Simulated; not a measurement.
**Quasiparticle gap of ZrSeS (1T monolayer)**

Wanted: the fundamental gap of ZrSeS (1T monolayer) with a many-body correction, and what it costs.

Program: the unnamed code. Level of theory: HSE06, then G0W0 on it, plane waves, PAW. Results are calculated unless marked as measured.

### 1. The structure

The cell holds 3 atoms: 1 Zr, 1 S and 1 Se. Its edges and angles: a = 3.659 Å, b = 3.659 Å, c = 29.300 Å, α = 90.0°, β = 90.0°, γ = 120.0°. Vacuum lies along c.

The structure was relaxed with PBEsol-D3(BJ). The runs that relaxed it are not among those shown. The Coulomb interaction is cut off across the vacuum.

### 2. The starting point: HSE06

HSE06 mixes in a quarter of exact exchange at short range. Exchange couples all pairs of k points, which makes a full band path dear, so levels are read on the mesh and at chosen points.

This step: DFT, HSE06, plane waves, PAW; PAW set soft_1.

Input file input.yaml:

```yaml
crystal:
  lattice:
    - [3.6593573383, 0.0, 0.0]
    - [-1.8296786691, 3.1690964165, 0.0]
    - [0.0, 0.0, 29.3]
  atoms:
    - { symbol: Zr, position: [0.0, 0.0, 0.5040605163] }
    - { symbol: S, position: [0.3333333333, 0.6666666667, 0.5518313678] }
    - { symbol: Se, position: [0.6666666667, 0.3333333333, 0.4481686322] }
  periodic: [true, true, false]
kpoints:
  mp_grid: { grid: [6, 6, 1] }
  band_path:
    path: [[0.0, 0.0, 0.0], [0.5, 0.0, 0.0], [0.3333333333, 0.3333333333, 0.0]]
    npoints: 1
hamiltonian:
  xc: hse06
  pseudopotentials: { kind: paw, paw: { folder: soft_1 } }
scf:
  occupations: { method: fixed }
  n_extra_bands: 5
output:
  eigenvalues: true
```

The run is started by

```sh
> dft run input.yaml --threads 4 --pin off --max-ram 17510MiB --backend cpu --events-out ev --progress --plain --runs-dir out
```

Numbers of over 12 decimals in the logs are rounded to 6 here.

What it wrote:

```text
scf.n_extra_bands = 5 over 17 filled bands (N_el = 34.0): the run solves 22 bands
Engine: dft, aarch64-unknown-linux-gnu
Pseudopotentials: kind: paw
Pseudopotential: Zr, paw, valence charge 12, recommended cutoff 420 eV (normal), soft_1/Zr.paw
Pseudopotential: S, paw, valence charge 6, recommended cutoff 420 eV (normal), soft_1/S.paw
Pseudopotential: Se, paw, valence charge 16, recommended cutoff 420 eV (normal), soft_1/Se.paw
Functional definition: HSE06
  parameter a = 0.25
  parameter omega = 0.11/bohr
  exchange = pbe_x - a*pbe_x_sr(omega) + a*exact_x_sr(omega)
  correlation = pbe_c
davidson cushion auto → on  (no smearing: the cushion is to keep the highest requested band from converging to the state above it; pin scf.eigensolver.cushion to override)
Crystal: 3 atoms, lattice volume = 339.788 Å³
Basis set: ecut = 420 eV, 6577 PW (Γ)
Bands: 22, of which v1, the nominal top of the filled ones, is band 17 counted from 1 (16 counted from 0)
Symmetry: 6 space group operations
Space group: P3m1 (ITA 156), of the structure as read, at distance tolerance 7.0e-5 Å
k-points: 7 of 36 (time reversal used)
Non-local potential: Zr, projectors of the file, l = 0: 3, l = 1: 2, l = 2: 2, l = 3: 1
Non-local potential: S, projectors of the file, l = 0: 2, l = 1: 2, l = 2: 1
Non-local potential: Se, projectors of the file, l = 0: 2, l = 1: 2, l = 2: 3, l = 3: 1
PAW form: soft (Blöchl's): semilocal exchange-correlation on the pseudo side does not see the compensation charge
PAW frozen core: Zr, regenerated for the run's functional, and the local potential with it (the file was generated under x = pbe(κ = 0.804, μ = 0.219515), c = pbe(β = 0.066725))
PAW frozen core: S, regenerated for the run's functional, and the local potential with it (the file was generated under x = pbe(κ = 0.804, μ = 0.219515), c = pbe(β = 0.066725))
PAW frozen core: Se, regenerated for the run's functional, and the local potential with it (the file was generated under x = pbe(κ = 0.804, μ = 0.219515), c = pbe(β = 0.066725))
PAW one-centre angular grid: Zr, 590 points (default); XC on 64 Gauss nodes
PAW one-centre angular grid: S, 110 points (default); XC on 64 Gauss nodes
PAW one-centre angular grid: Se, 590 points (default); XC on 64 Gauss nodes
Initial density: superposition of atomic densities (neutral atoms: chi_scale 0, normalization atom)
Initial wavefunctions: pseudopotential atomic-orbital guess
Functional: x = pbe(κ = 0.804, μ = 0.219515), c = pbe(β = 0.066725), warm-up for x = pbe(κ = 0.804, μ = 0.219515) + 0.25 (exact − pbe) at short range (hse, ω = 0.207870 Å⁻¹), c = pbe(β = 0.066725); HSE06 as pw.x's `hse` composes it (authors' and Libxc's form: `xc: wpbeh`)
iter 1 solved again at ethr=6.27e-3 eV; its pass at ethr=1.00e-1 eV (dr2=2.13e0 eV) is discarded
SCF iter   1: F=—  HF=-10559.953892 eV  |F-HF|=—  |Δ(HF+E_count)|=         —  Δρ=2.01e-2  dr2=2.14e0  ethr=6.27e-3  ⟨swp⟩=4.7  Hψ=855  notcnv=0
preconditioner: auto → none  [insulator: Δε(μ)=1.156 eV  Ē_g=8.789 eV  n_scr=16 (ndim 8)  ℏωp=8.1 eV  f_vac=0.759]
SCF iter   2: F=—  HF=-10559.410398 eV  |F-HF|=—  |Δ(HF+E_count)|=   5.43e-1  Δρ=9.69e-3  dr2=5.80e-1  ethr=6.27e-3  ⟨swp⟩=3.0  Hψ=426  notcnv=0
SCF iter   3: F=—  HF=-10559.431080 eV  |F-HF|=—  |Δ(HF+E_count)|=   2.07e-2  Δρ=6.61e-3  dr2=7.35e-1  ethr=1.71e-3  ⟨swp⟩=4.4  Hψ=430  notcnv=0  defer=3
SCF iter   4: F=—  HF=-10559.353967 eV  |F-HF|=—  |Δ(HF+E_count)|=   7.71e-2  Δρ=4.18e-3  dr2=1.82e-1  ethr=1.71e-3  ⟨swp⟩=3.6  Hψ=375  notcnv=0
SCF iter   5: F=—  HF=-10559.330158 eV  |F-HF|=—  |Δ(HF+E_count)|=   2.38e-2  Δρ=2.33e-3  dr2=2.00e-2  ethr=5.36e-4  ⟨swp⟩=3.0  Hψ=371  notcnv=0
SCF iter   6: F=—  HF=-10559.330490 eV  |F-HF|=—  |Δ(HF+E_count)|=   3.32e-4  Δρ=9.45e-4  dr2=2.51e-3  ethr=5.88e-5  ⟨swp⟩=3.4  Hψ=382  notcnv=0
iter 7 solved again at ethr=4.61e-7 eV; its pass at ethr=7.39e-6 eV (dr2=1.57e-4 eV) is discarded
SCF iter   7: F=—  HF=-10559.330804 eV  |F-HF|=—  |Δ(HF+E_count)|=   3.14e-4  Δρ=2.66e-4  dr2=1.63e-4  ethr=4.61e-7  ⟨swp⟩=4.0  Hψ=839  notcnv=0  defer=1
SCF iter   8: F=-10559.330834 eV  HF=-10559.330836 eV  |F-HF|=1.58e-6  |Δ(HF+E_count)|=   3.21e-5  Δρ=7.72e-5  dr2=1.24e-5  ethr=4.61e-7  ⟨swp⟩=2.9  Hψ=353  notcnv=0
SCF 1 stopped early in 8 iterations: F = -10559.330834 eV  dr2 = 1.24e-5
  greatest PAW one-centre occupation: 1.000 electrons in one spin orbital (limit 2), on the Se atom at site 2 (counted from 0), in its partial waves of l = 2
Initial density: handed on by an earlier stage of this run
Initial wavefunctions: those handed on with the density
Functional: x = pbe(κ = 0.804, μ = 0.219515) + 0.25 (exact − pbe) at short range (hse, ω = 0.207870 Å⁻¹), c = pbe(β = 0.066725); HSE06 as pw.x's `hse` composes it (authors' and Libxc's form: `xc: wpbeh`)
Exchange kernel: α = 0.2500, screened, ω = 0.2079 Å⁻¹, Wigner–Seitz truncation, v(0) = 1046.4173 eV·Å³, q-mesh 6×6×1, nearest image of the exchange supercell L = 21.96 Å, pair-density grid 18×18×125, without the augmentation charges, whose exchange is taken in its separable form by FFT convolution over the k-point mesh (sized by the pseudopotential files, 24×24×200 at the most), smooth part of the exact exchange by density-matrix convolution
Frozen-core exchange: fock
[...]
preconditioner: auto → none  [insulator: Δε(μ)=1.407 eV  Ē_g=9.808 eV  n_scr=16 (ndim 8)  ℏωp=8.1 eV  f_vac=0.769]
[...]
SCF iter   3: F=—  HF=-10563.971851 eV  |F-HF|=—  |Δ(HF+E_count)|=   5.95e-2  Δρ=1.51e-3  dr2=1.26e-2  ethr=3.65e-7  ⟨swp⟩=7.9  Hψ=773  notcnv=0  defer=5
SCF iter   4: F=—  HF=-10563.980024 eV  |F-HF|=—  |Δ(HF+E_count)|=   8.17e-3  Δρ=3.29e-4  dr2=4.89e-4  ethr=3.65e-7  ⟨swp⟩=5.4  Hψ=644  notcnv=0
SCF iter   5: F=—  HF=-10563.980326 eV  |F-HF|=—  |Δ(HF+E_count)|=   3.03e-4  Δρ=2.09e-4  dr2=3.53e-4  ethr=3.65e-7  ⟨swp⟩=4.3  Hψ=537  notcnv=0
SCF iter   6: F=—  HF=-10563.980253 eV  |F-HF|=—  |Δ(HF+E_count)|=   7.36e-5  Δρ=6.61e-5  dr2=2.07e-5  ethr=3.65e-7  ⟨swp⟩=3.1  Hψ=417  notcnv=0
SCF iter   7: F=-10563.980250 eV  HF=-10563.980251 eV  |F-HF|=8.84e-7  |Δ(HF+E_count)|=   1.40e-6  Δρ=1.18e-5  dr2=4.55e-6  ethr=5.07e-8  ⟨swp⟩=4.0  Hψ=449  notcnv=0
SCF 2 stopped early in 7 iterations: F = -10563.980250 eV  dr2 = 4.55e-6
hybrid outer 1: dexx = +1.372e-2 eV, tail = 7.66e-5 eV
Exchange kernel: α = 0.2500, screened, ω = 0.2079 Å⁻¹, Wigner–Seitz truncation, v(0) = 1046.4173 eV·Å³, q-mesh 6×6×1, nearest image of the exchange supercell L = 21.96 Å, pair-density grid 18×18×125, without the augmentation charges, whose exchange is taken in its separable form by FFT convolution over the k-point mesh (sized by the pseudopotential files, 24×24×200 at the most), smooth part of the exact exchange by density-matrix convolution
Frozen-core exchange: fock
SCF iter   1: F=—  HF=-10563.980363 eV  |F-HF|=—  |Δ(HF+E_count)|=         —  Δρ=3.07e-5  dr2=8.66e-6  ethr=1.13e-6  ⟨swp⟩=2.4  Hψ=346  notcnv=0
preconditioner: auto → none  [insulator: Δε(μ)=1.228 eV  Ē_g=9.617 eV  n_scr=16 (ndim 8)  ℏωp=8.1 eV  f_vac=0.769]
SCF iter   2: F=—  HF=-10563.980363 eV  |F-HF|=—  |Δ(HF+E_count)|=   3.13e-7  Δρ=1.64e-5  dr2=1.35e-6  ethr=2.08e-8  ⟨swp⟩=4.3  Hψ=502  notcnv=0
SCF iter   3: F=—  HF=-10563.980364 eV  |F-HF|=—  |Δ(HF+E_count)|=   5.22e-7  Δρ=8.93e-6  dr2=3.37e-7  ethr=3.38e-9  ⟨swp⟩=4.4  Hψ=441  notcnv=0  defer=2
iter 4 solved again at ethr=2.11e-11 eV; its pass at ethr=7.86e-10 eV (dr2=7.16e-9 eV) is discarded
SCF iter   4: F=-10563.980364 eV  HF=-10563.980364 eV  |F-HF|=8.66e-9  |Δ(HF+E_count)|=   6.52e-8  Δρ=1.86e-6  dr2=1.42e-8  ethr=2.11e-11  ⟨swp⟩=3.9  Hψ=824  notcnv=0  defer=1
SCF 3 converged in 4 iterations: F = -10563.980364 eV  dr2 = 1.42e-8
hybrid outer 2: dexx = +1.037e-6 eV, tail = 5.70e-8 eV, Δε = 2.36e-3 eV (about 1.17e-4 eV left of the loop's levels)
the search or the solves at the SCF's close seem to have found levels that the self-consistency loop had missed (the run counts 1). By its estimate they hold under 1e-12 electrons; where the run keeps them, the occupations were computed again with them
NSCF: frozen V_eff on 3 k-points
hybrid SCF converged: 2 outer / 11 inner (+8 warm-up), last move |dexx| = 1.04e-6 eV, tail = 5.70e-8 eV
Stability not checked: this state was not tested for a lower state beside it, because the functional holds exact exchange (a hybrid, or Hartree-Fock), whose exchange loop this test does not read (fock_operator; see scf.lower_state_search)
Free energy (F): -10563.980364 eV
Frozen-core exchange: fock
Harris-Foulkes:  -10563.980364 eV  (|F-HF|=8.66e-9)
Internal energy: -10563.980364 eV  (E = F + TS)
E sigma→0 (E₀):  -10563.980364 eV
Fermi energy:    -6.253344 eV
--- Per-component energies (eV) ---
  E_band       = -1086.103573
  E_kinetic    = 532.132509
  E_local      = -56522.632181  (includes V_loc(G=0)·N_el)
  E_nonlocal   = -249.935054
  E_hartree    = 27939.535329
  E_xc         = -265.893362
  E_vxc        = -286.265694  (∫ρ·V_xc dr)
  E_exx        = -111.221105  (= α·E_x^exact, valence–valence)
  E_paw        = -5656.973197  (= ΣΔE_a)
  E_vpaw       = -216.025434  (= ΣTr[D̂ρ^β])
  E_aug_tail   = -0.000404  (compensation charges beyond the density's cutoff)
  E_ewald      = 23772.565524
  E_core_change = -1.558423  (= ΣΔE_core)
  E_smearing   = -0.000000  (= −TS)
  E_closure    = 0.000000  (closes the sum)
  Σ components = -10563.980364   (vs F -10563.980364, Δ=-1.82e-12)
--- Band table (eV; the first three rows and the last of 7) ---
  k-point 0: bands = [... 13 lower, -9.5663, -7.7099, -6.2533, -6.2533, -4.2496, -4.2496, -3.4157, -0.6441, ... 1 higher]
  k-point 1: bands = [... 13 lower, -9.4406, -8.0467, -7.1951, -6.9354, -4.3054, -3.3966, -2.9580, -1.4677, ... 1 higher]
  k-point 2: bands = [... 13 lower, -9.4353, -9.3704, -7.6577, -7.4269, -4.8120, -2.5829, -2.3457, -0.6459, ... 1 higher]
  k-point 6: bands = [... 13 lower, -10.1679, -8.9316, -8.6363, -8.6114, -3.3178, -2.8315, -2.5503, -0.6348, ... 1 higher]
  the weakly bound empty levels are not read free of the cell's end (exact_exchange)
```

The job ended after 91 s (4 threads of Arm Neoverse V1, shared host; peak memory 4.8 GiB; 5.6 min of CPU time).

In the SCF lines HF is the Harris–Foulkes energy and dr2 the Hartree energy of the density residual, in eV; the loop may stop once dr2 is under the threshold and the program's other checks hold. Hψ counts applications of the Hamiltonian.

Numbers from this step:

| Property | Result |
| --- | --- |
| gap | 1.229 eV |
| valence top at | Γ |
| conduction bottom at | M |
| least direct gap | 2.004 eV |
| cell height | 29.30 Å |
| thickness between outer atoms | 3.037 Å |
| ionisation potential (top face) | 6.214 eV |
| electron affinity (top face) | 4.985 eV |
| exact-exchange fraction | 0.25 |

The gap is indirect, with the least direct gap 0.77 eV higher.

(Part 1 of 2 ends here.)

[Paths, hosts, dates, memory and timing lines, banners, echoed tables and standing remarks are left out of the program output.]

[Logs are printed without paths, hosts, clocks, repeated set-up lines and the standing remarks that a program may print on its own settings, such as how far it seeks lower states.]

[Runs of the session that timed out or met a known fault of the program may be left out.]

[Cells called generated may have been cut or substituted from an entry of the Crystallography Open Database or the Materials Project.]

[Hosts, paths, dates, database ids (printed as entryN), source tags and the programs' standing remarks are cut or masked in the printed files.]
